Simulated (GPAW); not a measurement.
Records of electronic-structure calculations.

```xyz
17
Lattice="9.000 0.000 0.000 0.000 9.000 0.000 0.000 0.000 37.898" Properties=species:S:1:pos:R:3 subject="A Ti chain with one C atom in line: relaxation, then transmission at several levels" method="GPAW LCAO, PAW setups; Landauer transmission from Green's functions with principal layers (ASE), zero bias (and 2 further levels or steps)" program="GPAW 26.7.0" settings_of_one_run="DZP basis, PBE, grid spacing 0.2 Å, smearing width 0.1 eV, energies (-2, 2, 0.025) eV, broadening 0.0001 eV, 1×1×2 SCF mesh, 10 k-points along the leads, period 11.5 Å, temperature 300 K, bias (0.1, 0.2, 0.5, 1, 1.5, 2) V" cost="7 runs, 38 min in all on 1 thread of Arm Neoverse V1, shared host (the runs of this entry)" notes="The leads kept an estimated spacing and the cell its length, so the junction may be under some tension or compression. The geometry comes from the orbital basis, which tends to overbind, and kept the symmetry of the start, so a structure of lower symmetry may lie lower. The run had no spin polarisation, so a magnetic state, which chains and small molecules with open shells often have, wasn’t tested. The currents use the zero-bias T(E) throughout, which holds only while the bias is small against the distance to the nearest feature." conductance="2.45 G₀" transmission_at_the_fermi_level_mean_of_the_spins="2.46"
Ti    4.500    4.500    1.150
Ti    4.500    4.500    3.450
Ti    4.500    4.500    5.750
Ti    4.500    4.500    8.050
Ti    4.500    4.500   10.350
Ti    4.500    4.500   12.650
Ti    4.500    4.500   14.950
Ti    4.500    4.500   17.128
C     4.500    4.500   18.949
Ti    4.500    4.500   20.770
Ti    4.500    4.500   22.948
Ti    4.500    4.500   25.248
Ti    4.500    4.500   27.548
Ti    4.500    4.500   29.848
Ti    4.500    4.500   32.148
Ti    4.500    4.500   34.448
Ti    4.500    4.500   36.748
```

[Logs are printed without paths, hosts, clocks, repeated set-up lines and the standing remarks that a program may print on its own settings, such as how far it seeks lower states.]

[Hosts, paths, dates, database ids (printed as entryN), source tags and the programs' standing remarks are cut or masked in the printed files.]
